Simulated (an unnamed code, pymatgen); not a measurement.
## Simulating diffraction from Be3Bi

Wanted: positions, intensities and indices of the lines of Be3Bi. A made-up structure: cell and coordinates come from a PBE relaxation of a made-up starting structure.

Library: pymatgen 2026.9.24; kinematic powder X-ray diffraction, neutral independent atoms without anomalous dispersion, Lorentz-polarisation factor of an unpolarised beam without monochromator.

## Run 1: X-rays of λ = 0.4138 Å

File sample.cif:

```cif
data_sample
_cell_length_a 3.90904
_cell_length_b 3.90904
_cell_length_c 3.90904
_cell_angle_alpha 90.0000
_cell_angle_beta 90.0000
_cell_angle_gamma 90.0000
_space_group_name_H-M_alt 'Pm-3m'
_space_group_IT_number 221
loop_
_space_group_symop_operation_xyz
  'x,y,z'
  '-x,-y,-z'
  '-y,x,z'
  'y,-x,-z'
  '-x,-y,z'
  'x,y,-z'
  'y,-x,z'
  '-y,x,-z'
  'x,-y,-z'
  '-x,y,z'
  '-y,-x,-z'
  'y,x,z'
  '-x,y,-z'
  'x,-y,z'
  'y,x,-z'
  '-y,-x,z'
  'z,x,y'
  '-z,-x,-y'
  'z,-y,x'
  '-z,y,-x'
  'z,-x,-y'
  '-z,x,y'
  'z,y,-x'
  '-z,-y,x'
  '-z,x,-y'
  'z,-x,y'
  '-z,-y,-x'
  'z,y,x'
  '-z,-x,y'
  'z,x,-y'
  '-z,y,x'
  'z,-y,-x'
  'y,z,x'
  '-y,-z,-x'
  'x,z,-y'
  '-x,-z,y'
  '-y,z,-x'
  'y,-z,x'
  '-x,z,y'
  'x,-z,-y'
  '-y,-z,x'
  'y,z,-x'
  '-x,-z,-y'
  'x,z,y'
  'y,-z,-x'
  '-y,z,x'
  'x,-z,y'
  '-x,z,-y'
loop_
_atom_site_label
_atom_site_type_symbol
_atom_site_fract_x
_atom_site_fract_y
_atom_site_fract_z
_atom_site_occupancy
  Bi1 Bi 0.000000 0.000000 0.000000 1
  Be1 Be 0.500000 0.500000 0.000000 1
```

run.py:

```python
from pymatgen.analysis.diffraction.xrd import XRDCalculator
from pymatgen.core import Structure

s = Structure.from_file("sample.cif")
print(s.composition.formula, "|", len(s), "sites | density %.3f g/cm^3" % s.density)
calc = XRDCalculator(wavelength=0.4138)
pat = calc.get_pattern(s, two_theta_range=(2, 20))
rows = sorted(zip(pat.y, pat.x, pat.d_hkls, pat.hkls), key=lambda r: -r[0])[:25]
print("the strongest lines\n     I   2theta       d  hkl")
for i, tt, d, hkls in rows:
    print("%6.1f %8.3f %7.4f  " % (i, tt, d) + " ".join("(" + " ".join(map(str, h["hkl"])) + ")x%d" % h["multiplicity"] for h in hkls))
```

```console
$ python run.py
```

```text
Be3 Bi1 | 4 sites | density 6.561 g/cm^3
the strongest lines
     I   2theta       d  hkl
 100.0    6.068  3.9090  (1 0 0)x6
  89.4    8.585  2.7641  (1 1 0)x12
  55.4   13.594  1.7482  (2 1 0)x24
  45.1   10.520  2.2569  (1 1 1)x8
  43.1   14.899  1.5959  (2 1 1)x24
  30.1   18.273  1.3030  (2 2 1)x24 (3 0 0)x6
  23.1   12.153  1.9545  (2 0 0)x6
  20.6   19.270  1.2361  (3 1 0)x24
  17.7   17.220  1.3821  (2 2 0)x12
```

Time and hardware: 1.1 s on 4 threads of Arm Neoverse V2, on a shared host, peak memory 0.17 GiB.

9 lines are printed; the strongest is 100 at 6.07° (d = 3.909 Å).

## Run 2: X-rays of λ = 0.4138 Å, another structure (CaBi2Rh2, I4/mmm)

Changes to run.py:

```diff
@@ -2 +2 @@
-from pymatgen.core import Structure
+from pymatgen.core import Lattice, Structure
@@ -4 +4,6 @@
-s = Structure.from_file("sample.cif")
+s = Structure.from_spacegroup(
+    "I4/mmm", Lattice.tetragonal(4.52337, 12.07523),
+    ["Bi", "Rh", "Ca"],
+    [[0, 0, 0.37017],
+     [0, 0.5, 0.25],
+     [0, 0, 0]], tol=1e-3)
```

```console
$ python run.py
```

```text
Ca2 Bi4 Rh4 | 10 sites | density 8.923 g/cm^3
the strongest lines
     I   2theta       d  hkl
 100.0   10.815  2.1954  (1 1 4)x8
  84.8    7.891  3.0070  (1 0 3)x8
  82.0    5.599  4.2359  (1 0 1)x8
  71.2   10.498  2.2617  (2 0 0)x4
  45.7   18.421  1.2926  (3 1 4)x16
  45.7   13.146  1.8075  (2 1 3)x16
  31.4    3.928  6.0376  (0 0 2)x2
  29.8    8.396  2.8264  (1 1 2)x8
  27.6   14.867  1.5993  (2 2 0)x4
  27.5   11.905  1.9951  (2 1 1)x16
  25.8   18.971  1.2555  (2 0 8)x8
  22.6   11.146  2.1304  (1 0 5)x8
  22.1    7.418  3.1985  (1 1 0)x4
  18.8   15.334  1.5508  (2 1 5)x16
  15.6   13.953  1.7034  (1 1 6)x8
  14.1   18.138  1.3126  (2 1 7)x16
  13.9   19.895  1.1977  (3 2 3)x16
  12.5   14.750  1.6118  (1 0 7)x8
  11.3   16.852  1.4120  (3 0 3)x8
  11.2   15.757  1.5094  (0 0 8)x2
  10.1   11.212  2.1180  (2 0 2)x8
   7.9   17.097  1.3919  (3 1 2)x16
   7.7   19.088  1.2478  (3 2 1)x16
   6.4   15.897  1.4962  (3 0 1)x8
   5.8   16.633  1.4304  (3 1 0)x8
```

Run time: 1.1 s on 4 threads of Arm Neoverse V2, on a shared host, peak memory 0.17 GiB.

25 lines are printed; the strongest is 114 at 10.81° (d = 2.195 Å).

**Reading.** The cell of run 1 is cubic, Pm-3m. In the true structure no condition holds for general hkl: the lattice is primitive. The space group sets no further condition on zones or rows. Absences alone leave P23, Pm-3, P432, P-43m and Pm-3m; intensities must choose among them.

[Logs are printed without paths, hosts, clocks, repeated set-up lines and the standing remarks that a program may print on its own settings, such as how far it seeks lower states.]

[A formula made up here can match a known compound.]
